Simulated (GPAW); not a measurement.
**Collinear magnetic orders of MnGe15Te16 (GeTe64 Mn2 d10p43) with GPAW**

A self-consistent run ends on one state, which hangs on the start. Several orders of MnGe15Te16 (GeTe64 Mn2 d10p43) are started in GPAW and their energies compared.

Method: PBE; plane waves with GPAW's PAW setups, scalar-relativistic, in GPAW 26.7.0.

## Step 1: Set-up

The cell holds 64 atoms: 2 Mn, 32 Te and 30 Ge. Its edges and angles: a = 12.040 Å, b = 12.040 Å, c = 12.040 Å, α = 90.0°, β = 90.0°, γ = 90.0°. substitutional dopants on the host's lattice, its constants typed without a cited source, atoms not relaxed.

The cell is a made-up one and need not be a known phase.

## Step 2: Start 1: ferro ++

Parallel moments need no larger cell; this start tests for a ferromagnetic state only.

order1.py reads:

```python
import json
import numpy as np
from ase import Atoms
from ase.parallel import paropen, parprint
from gpaw import GPAW

atoms = Atoms(['Mn', 'Te', 'Ge', 'Te', 'Ge', 'Te', 'Ge', 'Te', 'Ge', 'Te', 'Ge', 'Te', 'Ge', 'Te', 'Ge', 'Te', 'Ge', 'Te', 'Ge', 'Te', 'Ge', 'Te', 'Ge', 'Te', 'Ge', 'Te', 'Ge', 'Te', 'Ge', 'Te', 'Ge', 'Te', 'Ge', 'Te', 'Ge', 'Te', 'Ge', 'Te', 'Ge', 'Te', 'Ge', 'Te', 'Ge', 'Te', 'Ge', 'Te', 'Ge', 'Te', 'Ge', 'Te', 'Ge', 'Te', 'Ge', 'Te', 'Ge', 'Te', 'Mn', 'Te', 'Ge', 'Te', 'Ge', 'Te', 'Ge', 'Te'],
    cell=[[12.04, 0.0, 0.0],
         [0.0, 12.04, 0.0],
         [0.0, 0.0, 12.04]],
    scaled_positions=[[0.0, 0.0, 0.0],
         [0.25, 0.0, 0.0],
         [0.0, 0.25, 0.25],
         [0.25, 0.25, 0.25],
         [0.25, 0.0, 0.25],
         [0.0, 0.0, 0.25],
         [0.25, 0.25, 0.0],
         [0.0, 0.25, 0.0],
         [0.0, 0.0, 0.5],
         [0.25, 0.0, 0.5],
         [0.0, 0.25, 0.75],
         [0.25, 0.25, 0.75],
         [0.25, 0.0, 0.75],
         [0.0, 0.0, 0.75],
         [0.25, 0.25, 0.5],
         [0.0, 0.25, 0.5],
         [0.0, 0.5, 0.0],
         [0.25, 0.5, 0.0],
         [0.0, 0.75, 0.25],
         [0.25, 0.75, 0.25],
         [0.25, 0.5, 0.25],
         [0.0, 0.5, 0.25],
         [0.25, 0.75, 0.0],
         [0.0, 0.75, 0.0],
         [0.0, 0.5, 0.5],
         [0.25, 0.5, 0.5],
         [0.0, 0.75, 0.75],
         [0.25, 0.75, 0.75],
         [0.25, 0.5, 0.75],
         [0.0, 0.5, 0.75],
         [0.25, 0.75, 0.5],
         [0.0, 0.75, 0.5],
         [0.5, 0.0, 0.0],
         [0.75, 0.0, 0.0],
         [0.5, 0.25, 0.25],
         [0.75, 0.25, 0.25],
         [0.75, 0.0, 0.25],
         [0.5, 0.0, 0.25],
         [0.75, 0.25, 0.0],
         [0.5, 0.25, 0.0],
         [0.5, 0.0, 0.5],
         [0.75, 0.0, 0.5],
         [0.5, 0.25, 0.75],
         [0.75, 0.25, 0.75],
         [0.75, 0.0, 0.75],
         [0.5, 0.0, 0.75],
         [0.75, 0.25, 0.5],
         [0.5, 0.25, 0.5],
         [0.5, 0.5, 0.0],
         [0.75, 0.5, 0.0],
         [0.5, 0.75, 0.25],
         [0.75, 0.75, 0.25],
         [0.75, 0.5, 0.25],
         [0.5, 0.5, 0.25],
         [0.75, 0.75, 0.0],
         [0.5, 0.75, 0.0],
         [0.5, 0.5, 0.5],
         [0.75, 0.5, 0.5],
         [0.5, 0.75, 0.75],
         [0.75, 0.75, 0.75],
         [0.75, 0.5, 0.75],
         [0.5, 0.5, 0.75],
         [0.75, 0.75, 0.5],
         [0.5, 0.75, 0.5]],
    pbc=True,
    magmoms=[4.5, 0.0, 0.0, 0.0, 0.0, 0.0, 0.0, 0.0, 0.0, 0.0, 0.0, 0.0, 0.0, 0.0, 0.0, 0.0, 0.0, 0.0, 0.0, 0.0, 0.0, 0.0, 0.0, 0.0, 0.0, 0.0, 0.0, 0.0, 0.0, 0.0, 0.0, 0.0, 0.0, 0.0, 0.0, 0.0, 0.0, 0.0, 0.0, 0.0, 0.0, 0.0, 0.0, 0.0, 0.0, 0.0, 0.0, 0.0, 0.0, 0.0, 0.0, 0.0, 0.0, 0.0, 0.0, 0.0, 4.5, 0.0, 0.0, 0.0, 0.0, 0.0, 0.0, 0.0])
atoms.calc = GPAW(mode={'name': 'pw', 'ecut': 450},
    xc='PBE',
    kpts={'size': (2, 2, 2), 'gamma': True},
    occupations={'name': 'fermi-dirac', 'width': 0.05},
    convergence={'density': 1e-05, 'energy': 1e-05},
    maxiter=200,
    mixer={'name': 'pulay', 'beta': 0.05, 'nmaxold': 6, 'weight': 50},
    symmetry={'tolerance': 1e-4},
    txt='order1.txt')
e = atoms.get_potential_energy(force_consistent=True)
res = {'free_energy': e, 'energy_sigma0': atoms.get_potential_energy(), 'fermi_energy': atoms.calc.get_fermi_level()}
res['moments'] = atoms.get_magnetic_moments().tolist()
res['total'] = atoms.get_magnetic_moment()
parprint('site moments (muB):', np.round(res['moments'], 3))
parprint(f"total moment: {res['total']:.3f} muB")
parprint(f'free energy: {e:.6f} eV')
atoms.calc.write('order1.gpw')
with paropen('results.json', 'w') as f:
    json.dump(res, f)
```

Run with:

```bash
$ OMP_NUM_THREADS=1 mpirun -n 8 gpaw python order1.py > order1.log
```

Numbers of over 12 decimals in the logs are rounded to 6 here.

The log of the run:

```text
site moments (muB): [ 4.137e+00  6.000e-03  4.000e-03  0.000e+00  4.000e-03  6.000e-03
  4.000e-03  6.000e-03  1.600e-02 -0.000e+00  4.000e-03  0.000e+00
  4.000e-03  6.000e-03  4.000e-03 -0.000e+00  1.600e-02 -0.000e+00
  4.000e-03  0.000e+00  4.000e-03 -0.000e+00  4.000e-03  6.000e-03
  1.600e-02  6.000e-03  4.000e-03  0.000e+00  4.000e-03 -0.000e+00
  4.000e-03 -0.000e+00  1.600e-02  6.000e-03  4.000e-03  0.000e+00
  4.000e-03 -0.000e+00  4.000e-03 -0.000e+00  1.600e-02 -0.000e+00
  4.000e-03  0.000e+00  4.000e-03 -0.000e+00  4.000e-03  6.000e-03
  1.600e-02 -0.000e+00  4.000e-03  0.000e+00  4.000e-03  6.000e-03
  4.000e-03 -0.000e+00  4.137e+00  6.000e-03  4.000e-03  0.000e+00
  4.000e-03  6.000e-03  4.000e-03  6.000e-03]
total moment: 9.979 muB
free energy: -261.663244 eV

--- order1.txt ---
Input parameters:
  mode=PW(ecut=450),
  convergence={'density': 1e-05, 'energy': 1e-05},
  kpts=MonkhorstPack(size=(2, 2, 2), gamma=True),
  maxiter=200,
  mixer=Pulay(name='pulay', nmaxold=6, beta=0.05, weight=50, sigma=0.015, g_ss=None),
  occupations=Occupations(name='fermi-dirac', width=0.05),
  symmetry=Symmetry(tolerance=0.0001),
  xc=XC(name='PBE')

Diagonalizing LCAO Hamiltonian
Converting LCAO to pw mode
        .-----------------------------.
       /|                             |
      / |                             |
     /  |                             |
    /   |                             |
   /    |                             |
  /   Ge|     Te     Ge      Te       |
 *   Te |   Ge      Te     Ge         |
 |      |                             |
 | Ge Te| Te  Ge  Ge Te  Te  Ge       |
 |      |                             |
 Te  Ge Ge  Te  Te  Mn Ge  Te         |
 |      |                             |
 | Te Ge| Ge  Te  Te Ge  Ge  Te       |
 Ge     Te      Ge     Te             |
 |   Te .---Ge------Te-----Ge---------.
 |     /                             /
 | Ge /e  Te  Ge  Ge Te  Te  Ge     /
 Te  Ge Ge  Te  Te  Ge Ge  Te      /
 |  /                             /
 | Te     Ge      Te     Ge      /
 |/                             /
 Mn-----Te------Ge-----Te------*

Atoms  # Å, Bohr magnetons
|    | symbol |        x |        y |        z |    initial magnetic moments |
|----|--------|----------|----------|----------|-----------------------------|
|  0 |     Mn | 0.000000 | 0.000000 | 0.000000 | ( 0.0000,  0.0000,  4.5000) |
|  1 |     Te | 3.010000 | 0.000000 | 0.000000 | ( 0.0000,  0.0000,  0.0000) |
|  2 |     Ge | 0.000000 | 3.010000 | 3.010000 | ( 0.0000,  0.0000,  0.0000) |
|  3 |     Te | 3.010000 | 3.010000 | 3.010000 | ( 0.0000,  0.0000,  0.0000) |
|  4 |     Ge | 3.010000 | 0.000000 | 3.010000 | ( 0.0000,  0.0000,  0.0000) |
|  5 |     Te | 0.000000 | 0.000000 | 3.010000 | ( 0.0000,  0.0000,  0.0000) |
|  6 |     Ge | 3.010000 | 3.010000 | 0.000000 | ( 0.0000,  0.0000,  0.0000) |
|  7 |     Te | 0.000000 | 3.010000 | 0.000000 | ( 0.0000,  0.0000,  0.0000) |
|  8 |     Ge | 0.000000 | 0.000000 | 6.020000 | ( 0.0000,  0.0000,  0.0000) |
|  9 |     Te | 3.010000 | 0.000000 | 6.020000 | ( 0.0000,  0.0000,  0.0000) |
| 10 |     Ge | 0.000000 | 3.010000 | 9.030000 | ( 0.0000,  0.0000,  0.0000) |
| 11 |     Te | 3.010000 | 3.010000 | 9.030000 | ( 0.0000,  0.0000,  0.0000) |
| 12 |     Ge | 3.010000 | 0.000000 | 9.030000 | ( 0.0000,  0.0000,  0.0000) |
| 13 |     Te | 0.000000 | 0.000000 | 9.030000 | ( 0.0000,  0.0000,  0.0000) |
| 14 |     Ge | 3.010000 | 3.010000 | 6.020000 | ( 0.0000,  0.0000,  0.0000) |
| 15 |     Te | 0.000000 | 3.010000 | 6.020000 | ( 0.0000,  0.0000,  0.0000) |
| 16 |     Ge | 0.000000 | 6.020000 | 0.000000 | ( 0.0000,  0.0000,  0.0000) |
| 17 |     Te | 3.010000 | 6.020000 | 0.000000 | ( 0.0000,  0.0000,  0.0000) |
| 18 |     Ge | 0.000000 | 9.030000 | 3.010000 | ( 0.0000,  0.0000,  0.0000) |
| 19 |     Te | 3.010000 | 9.030000 | 3.010000 | ( 0.0000,  0.0000,  0.0000) |
| 20 |     Ge | 3.010000 | 6.020000 | 3.010000 | ( 0.0000,  0.0000,  0.0000) |
| 21 |     Te | 0.000000 | 6.020000 | 3.010000 | ( 0.0000,  0.0000,  0.0000) |
| 22 |     Ge | 3.010000 | 9.030000 | 0.000000 | ( 0.0000,  0.0000,  0.0000) |
| 23 |     Te | 0.000000 | 9.030000 | 0.000000 | ( 0.0000,  0.0000,  0.0000) |
| 24 |     Ge | 0.000000 | 6.020000 | 6.020000 | ( 0.0000,  0.0000,  0.0000) |
| 25 |     Te | 3.010000 | 6.020000 | 6.020000 | ( 0.0000,  0.0000,  0.0000) |
| 26 |     Ge | 0.000000 | 9.030000 | 9.030000 | ( 0.0000,  0.0000,  0.0000) |
| 27 |     Te | 3.010000 | 9.030000 | 9.030000 | ( 0.0000,  0.0000,  0.0000) |
| 28 |     Ge | 3.010000 | 6.020000 | 9.030000 | ( 0.0000,  0.0000,  0.0000) |
| 29 |     Te | 0.000000 | 6.020000 | 9.030000 | ( 0.0000,  0.0000,  0.0000) |
| 30 |     Ge | 3.010000 | 9.030000 | 6.020000 | ( 0.0000,  0.0000,  0.0000) |
| 31 |     Te | 0.000000 | 9.030000 | 6.020000 | ( 0.0000,  0.0000,  0.0000) |
| 32 |     Ge | 6.020000 | 0.000000 | 0.000000 | ( 0.0000,  0.0000,  0.0000) |
[...]
| 42 |     Ge | 6.020000 | 3.010000 | 9.030000 | ( 0.0000,  0.0000,  0.0000) |
[...]
| 44 |     Ge | 9.030000 | 0.000000 | 9.030000 | ( 0.0000,  0.0000,  0.0000) |
| 45 |     Te | 6.020000 | 0.000000 | 9.030000 | ( 0.0000,  0.0000,  0.0000) |
| 46 |     Ge | 9.030000 | 3.010000 | 6.020000 | ( 0.0000,  0.0000,  0.0000) |
| 47 |     Te | 6.020000 | 3.010000 | 6.020000 | ( 0.0000,  0.0000,  0.0000) |
| 48 |     Ge | 6.020000 | 6.020000 | 0.000000 | ( 0.0000,  0.0000,  0.0000) |
| 49 |     Te | 9.030000 | 6.020000 | 0.000000 | ( 0.0000,  0.0000,  0.0000) |
| 50 |     Ge | 6.020000 | 9.030000 | 3.010000 | ( 0.0000,  0.0000,  0.0000) |
| 51 |     Te | 9.030000 | 9.030000 | 3.010000 | ( 0.0000,  0.0000,  0.0000) |
| 52 |     Ge | 9.030000 | 6.020000 | 3.010000 | ( 0.0000,  0.0000,  0.0000) |
| 53 |     Te | 6.020000 | 6.020000 | 3.010000 | ( 0.0000,  0.0000,  0.0000) |
| 54 |     Ge | 9.030000 | 9.030000 | 0.000000 | ( 0.0000,  0.0000,  0.0000) |
| 55 |     Te | 6.020000 | 9.030000 | 0.000000 | ( 0.0000,  0.0000,  0.0000) |
| 56 |     Mn | 6.020000 | 6.020000 | 6.020000 | ( 0.0000,  0.0000,  4.5000) |
| 57 |     Te | 9.030000 | 6.020000 | 6.020000 | ( 0.0000,  0.0000,  0.0000) |
| 58 |     Ge | 6.020000 | 9.030000 | 9.030000 | ( 0.0000,  0.0000,  0.0000) |
| 59 |     Te | 9.030000 | 9.030000 | 9.030000 | ( 0.0000,  0.0000,  0.0000) |
| 60 |     Ge | 9.030000 | 6.020000 | 9.030000 | ( 0.0000,  0.0000,  0.0000) |
| 61 |     Te | 6.020000 | 6.020000 | 9.030000 | ( 0.0000,  0.0000,  0.0000) |
| 62 |     Ge | 9.030000 | 9.030000 | 6.020000 | ( 0.0000,  0.0000,  0.0000) |
[...]
compensation charges:
      type: gauss
      rc: 0.38  # [Å]
      lmax: 2
    cutoffs:
      filter: 2.14  # [Å]
      core: 0.86  # [Å]
    projectors
    | kind |    occ | energy [eV] | rcut [Å] |
    |------|--------|-------------|----------|
    |   3s |  2.000 |     -85.859 |    1.275 |
    |   4s |  2.000 |      -5.106 |    1.275 |
    |   3p |  6.000 |     -54.597 |    1.281 |
    |   4p |  0.000 |      -1.371 |    1.281 |
    |   3d |  5.000 |      -6.771 |    1.138 |
    |    d |        |      20.441 |    1.138 |

    Using partial waves for Mn as LCAO basis

  Te:
    name:    Tellurium
    Z:       52.0
    valence: 6
    core:    46
    charge:  0.0  # [|e|]
    compensation charges:
      type: gauss
      rc: 0.36  # [Å]
      lmax: 2
    cutoffs:
      filter: 2.09  # [Å]
      core: 3.17  # [Å]
    projectors
    | kind |    occ | energy [eV] | rcut [Å] |
    |------|--------|-------------|----------|
    |   5s |  2.000 |     -15.089 |    1.180 |
    |   5p |  4.000 |      -5.955 |    1.196 |
    |    s |        |      12.123 |    1.180 |
    |    p |        |      21.256 |    1.196 |
    |    d |        |       0.000 |    1.238 |

    Using partial waves for Te as LCAO basis

  Ge:
    name:    Germanium
    Z:       32.0
    valence: 4
    core:    28
    charge:  0.0  # [|e|]
    compensation charges:
      type: gauss
      rc: 0.32  # [Å]
      lmax: 2
    cutoffs:
      filter: 1.77  # [Å]
      core: 3.42  # [Å]
    projectors
    | kind |    occ | energy [eV] | rcut [Å] |
    |------|--------|-------------|----------|
    |   4s |  2.000 |     -11.726 |    1.005 |
    |   4p |  2.000 |      -3.896 |    1.005 |
    |    s |        |      15.485 |    1.005 |
    |    p |        |      23.315 |    1.005 |
    |    d |        |       0.000 |    1.005 |

    Using partial waves for Ge as LCAO basis

Reference energy: -7689259.181603  # eV

eigensolver:
  PPCG
  Converge bands: occupied
  niter=2

density mixing:
  Pulay-Mixer
  Linear mixing parameters: 0.05
  Old densities: 6
  Fourier metric: weight=50, sigma=0.015

occupation numbers:
  Fermi-Dirac:
    width: 0.0500  # eV

poisson solver:
  ecut: 3600.000000  # eV

xc functional:
  name: PBE with 2 nearest neighbor stencil

convergence criteria:
- Maximum integral of absolute [dens]ity change: 1e-05 electrons / valence electron
- Maximum [total energy] change in last 3 cyles: 1e-05 eV / valence electron
- Maximum integral of absolute [eigenst]ate change: 4e-08 eV^2 / valence electron
maximum number of iterations: 200

SCF iterations
|iter     |      energy | eigst |  dens |  magmom |
|---------|-------------|-------|-------|---------|
|iter:   1|       0s | -262.413677 | -0.15 |       |  +9.0114|
|iter:   2|      34s | -261.924574 | -1.39 | -1.21 |  +9.0263|
|iter:   3|      67s | -261.761208 | -2.50 | -1.29 |  +9.0887|
|iter:   4|     101s | -261.644798 | -1.73 | -1.33 |  +9.5004|
|iter:   5|     135s | -261.579802 | -2.46 | -1.62 |  +9.5819|
|iter:   6|     169s | -261.738286 | -2.51 | -1.71 |  +9.7343|
|iter:   7|     203s | -261.657623 | -2.48 | -1.82 |  +9.9172|
|iter:   8|     239s | -261.660336 | -3.92 | -2.36 |  +9.9401|
|iter:   9|     274s | -261.656027 | -3.63 | -2.46 |  +9.9691|
|iter:  10|     309s | -261.657125 | -4.23 | -2.79 |  +9.9732|
|iter:  11|     343s | -261.656720c| -4.74 | -2.80 |  +9.9777|
|iter:  12|     378s | -261.656658c| -4.83 | -3.06 |  +9.9788|
|iter:  13|     412s | -261.656664c| -5.72 | -3.31 |  +9.9819|
|iter:  14|     446s | -261.656731c| -5.61 | -3.36 |  +9.9810|
|iter:  15|     480s | -261.656757c| -5.90 | -3.51 |  +9.9808|
|iter:  16|     513s | -261.656763c| -6.96 | -3.81 |  +9.9807|
|iter:  17|     547s | -261.656769c| -7.43c| -3.84 |  +9.9805|
|iter:  18|     581s | -261.656776c| -7.44c| -3.90 |  +9.9798|
|iter:  19|     602s | -261.656778c| -8.26c| -4.03 |  +9.9795|
|iter:  20|     623s | -261.656778c| -8.20c| -4.10 |  +9.9792|
|iter:  21|     643s | -261.656779c| -8.15c| -4.14 |  +9.9791|
|iter:  22|     665s | -261.656781c| -7.71c| -4.17 |  +9.9790|
|iter:  23|     700s | -261.656784c| -7.65c| -4.26 |  +9.9790|
|iter:  24|     720s | -261.656784c| -7.59c| -4.45 |  +9.9791|
|iter:  25|     741s | -261.656784c| -7.80c| -4.89 |  +9.9791|
|iter:  26|     761s | -261.656784c| -8.25c| -4.93 |  +9.9791|
|iter:  27|     781s | -261.656784c| -8.25c| -5.04c|  +9.9791|

Converged in 27 steps
Energy contributions relative to reference atoms: (reference = -7689259.181603)

Energy contributions:
  Kinetic:         335.747241
  Coulomb:        -348.554008
  Zero:              5.011197
  External:          0.000000
  Xc:             -253.854755
  Entropy:          -0.012919
  Spinorbit:         0.000000
  ----------------------------
  Free energy:    -261.663244
  Extrapolated:   -261.656784

dipole moment: (-713.934431, -713.934431, -713.934431)  # |e|*Ang

Total magnetic moment: (0.000000, 0.000000, 9.979088)

Local magnetic moments
|        x |        y |         z |
|----------|----------|-----------|
| 0.000000 | 0.000000 |  4.137339 |  # Mn   0
| 0.000000 | 0.000000 |  0.005874 |  # Te   1
| 0.000000 | 0.000000 |  0.004353 |  # Ge   2
| 0.000000 | 0.000000 |  0.000208 |  # Te   3
| 0.000000 | 0.000000 |  0.004353 |  # Ge   4
| 0.000000 | 0.000000 |  0.005874 |  # Te   5
| 0.000000 | 0.000000 |  0.004353 |  # Ge   6
| 0.000000 | 0.000000 |  0.005874 |  # Te   7
| 0.000000 | 0.000000 |  0.015691 |  # Ge   8
| 0.000000 | 0.000000 | -0.000090 |  # Te   9
| 0.000000 | 0.000000 |  0.004353 |  # Ge  10
| 0.000000 | 0.000000 |  0.000208 |  # Te  11
| 0.000000 | 0.000000 |  0.004353 |  # Ge  12
| 0.000000 | 0.000000 |  0.005874 |  # Te  13
| 0.000000 | 0.000000 |  0.004353 |  # Ge  14
| 0.000000 | 0.000000 | -0.000090 |  # Te  15
[...]
| 0.000000 | 0.000000 |  0.004353 |  # Ge  54
| 0.000000 | 0.000000 | -0.000090 |  # Te  55
| 0.000000 | 0.000000 |  4.137340 |  # Mn  56
| 0.000000 | 0.000000 |  0.005875 |  # Te  57
| 0.000000 | 0.000000 |  0.004353 |  # Ge  58
| 0.000000 | 0.000000 |  0.000208 |  # Te  59
| 0.000000 | 0.000000 |  0.004353 |  # Ge  60
| 0.000000 | 0.000000 |  0.005875 |  # Te  61
| 0.000000 | 0.000000 |  0.004353 |  # Ge  62
| 0.000000 | 0.000000 |  0.005875 |  # Te  63

Fermi level: 6.256
Eigenvalues  # (at kpt = [0.000, 0.000, 0.000])
| band index |      eig [eV] | occ [0-1] |      eig [eV] | occ [0-1] |
|------------|---------------|-----------|---------------|-----------|
|          0 |       -75.682 |     1.000 |       -71.068 |     1.000 |
|        ... |               |           |               |           |
|        163 |         5.319 |     1.000 |         5.984 |     0.996 |
|        164 |         5.319 |     1.000 |         5.984 |     0.996 |
|        165 |         5.597 |     1.000 |         5.984 |     0.996 |
|        166 |         5.597 |     1.000 |         6.446 |     0.022 |
|        167 |         5.702 |     1.000 |         6.446 |     0.022 |
|        168 |         5.702 |     1.000 |         6.463 |     0.016 |
|        169 |         5.702 |     1.000 |         6.463 |     0.016 |
|        170 |         5.812 |     1.000 |         6.463 |     0.016 |
|        171 |         6.045 |     0.986 |         6.597 |     0.001 |
|        172 |         6.045 |     0.986 |         6.597 |     0.001 |
|        173 |         6.118 |     0.941 |         6.597 |     0.001 |
|        174 |         6.118 |     0.941 |         6.668 |     0.000 |
|        175 |         6.118 |     0.941 |         6.771 |     0.000 |
|        176 |         6.438 |     0.026 |         6.830 |     0.000 |
|        177 |         6.438 |     0.026 |         6.830 |     0.000 |
|        178 |         6.446 |     0.022 |         6.830 |     0.000 |
|        ... |               |           |               |           |
|        214 |         7.697 |     0.000 |         8.137 |     0.000 |

Gap: 0.320 eV
Transition (v -> c):
  (s=0, k=0, n=175, [0.00, 0.00, 0.00]) -> (s=0, k=0, n=176, [0.00, 0.00, 0.00])
No difference between direct/indirect transitions
```

Wall time 14 min (8 MPI ranks of Arm Neoverse V1, shared host); peak memory 9.6 GiB.

Spin moment in the augmentation sphere by element, in μB:

```tsv
element	atoms	mean	spread (r.m.s.)	least	largest
Mn	2	4.14	0.00	4.14	4.14
Te	32	0.00	0.00	0.00	0.01
Ge	30	0.01	0.00	0.00	0.02
```

The atoms farthest from the mean of their element:

```tsv
atom	x, y, z (Å)	spin moment in the augmentation sphere (μB)
Ge9	0.00, 0.00, 6.02	0.02
Ge17	0.00, 6.02, 0.00	0.02
Ge33	6.02, 0.00, 0.00	0.02
Ge25	0.00, 6.02, 6.02	0.02
Ge41	6.02, 0.00, 6.02	0.02
Ge49	6.02, 6.02, 0.00	0.02
Te48	6.02, 3.01, 6.02	0.01
Te26	3.01, 6.02, 6.02	0.01
```

Read from the output:

```yaml
magnetization: 9.979 μB
final_state: ferromagnetic
```

After 27 cycles the largest moment stands at 4.14 μB.

(Part 1 of 2 ends here.)

[Logs and program files are shortened in this print: banners, set-up blocks, solver, clock and traceback lines can be left out without a mark of their own.]

[Logs are printed without paths, hosts, clocks, repeated set-up lines and the standing remarks that a program may print on its own settings, such as how far it seeks lower states.]

[Hosts, paths, dates, database ids (printed as entryN), source tags and the programs' standing remarks are cut or masked in the printed files.]

[Where a cell is said to come from a database of computed structures, the database is the Materials Project.]
